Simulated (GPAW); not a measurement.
## propane-1,3-diamine between two Au chains: current against bias, fitted and tested on a withheld row

System: propane-1,3-diamine between two Au chains, 10 Au, 10 H, 2 N and 3 C in the cell. Cell as run: a = 9.466, b = 9.000, c = 32.037 Å, angles 90.0, 90.0, 90.0°, 25 atoms. From the study “Alkanediamines between two Au chains: a series of junctions”.

Method: GPAW LCAO, PAW setups; Landauer transmission from Green's functions with principal layers (ASE), zero bias; GPAW LCAO, PAW setups; Landauer transmission from Green's functions with principal layers (ASE), zero bias (GPAW 26.7.0). Settings shared by all rows: CH2 units 3, DZP basis, PBE, grid spacing 0.18 Å, smearing width 0.1 eV, energies (-2, 2, 0.05) eV, broadening 0.0001 eV, 15 k-points along the leads, period 7.8 Å, temperature 300 K. A single exponential fits poorly, so the fitted constant is a rough guide at best. The geometry was built from estimated bond lengths and not relaxed, so the numbers describe this model structure. Spin-orbit coupling is left out, which matters for the heavy atoms here. Semilocal functionals put molecular levels too near the Fermi level, so such conductances usually come out too high, and chain electrodes have a sharper density of states than real ones. The currents use the zero-bias T(E) throughout, which holds only while the bias is small against the distance to the nearest feature.

Current through one cell, from the zero-bias transmission, 3. The runs together.

The table, with one value held back:

```tsv
bias (V)	current (μA)
0.1	0.147
0.2	0.299
0.5	0.768
1	1.483
1.5	?
2	2.524
```

Q: What current should the row at bias = 1.5 V hold? Fit a suitable law to the other rows.

**Law.** With a transmission fixed at zero bias and a window split evenly, the current is odd in the bias: the first term is the conductance and the next ones follow the change of the transmission across the window. In symbols, I = c1 V + c3 V³ + c5 V⁵, with current in μA.

**Fit.** Least squares on 5 rows gives c1 = 1.53587, c3 = -0.046526 and c5 = -0.0054859.

```tsv
bias (V)	computed	fit	computed − fit
0.1	0.147	0.1535	-0.0065
0.2	0.299	0.3068	-0.0078
0.5	0.768	0.7619	0.0061
1	1.483	1.4839	-0.0009
2	2.524	2.5240	0.0000
```

In this fit the linear term is a conductance of 0.0198 G₀ (G₀ = 77.48 μS).

**Prediction.** At bias = 1.5 V the law predicts 2.1051 μA. The computed value is 2.050 μA, 0.0551 below the prediction (2.6 % of it). The row lies between fitted rows, so this is an interpolation. The miss is 10 times the rms residual of the fit, 0.0053.

So the prediction fails: the law follows the fitted rows but not this one.

Cost of the run (GPAW, transmission, PBE, LCAO, H10Au10C3N2, 25 atoms, k-mesh 1×1×3, basis dzp, transverse mesh 1×1): 64 s of wall time on 1 thread of Intel Xeon Platinum 8488C (Sapphire Rapids), shared host.

[Logs are printed without paths, hosts, clocks, repeated set-up lines and the standing remarks that a program may print on its own settings, such as how far it seeks lower states.]

[Hosts, paths, dates, database ids (printed as entryN), source tags and the programs' standing remarks are cut or masked in the printed files.]
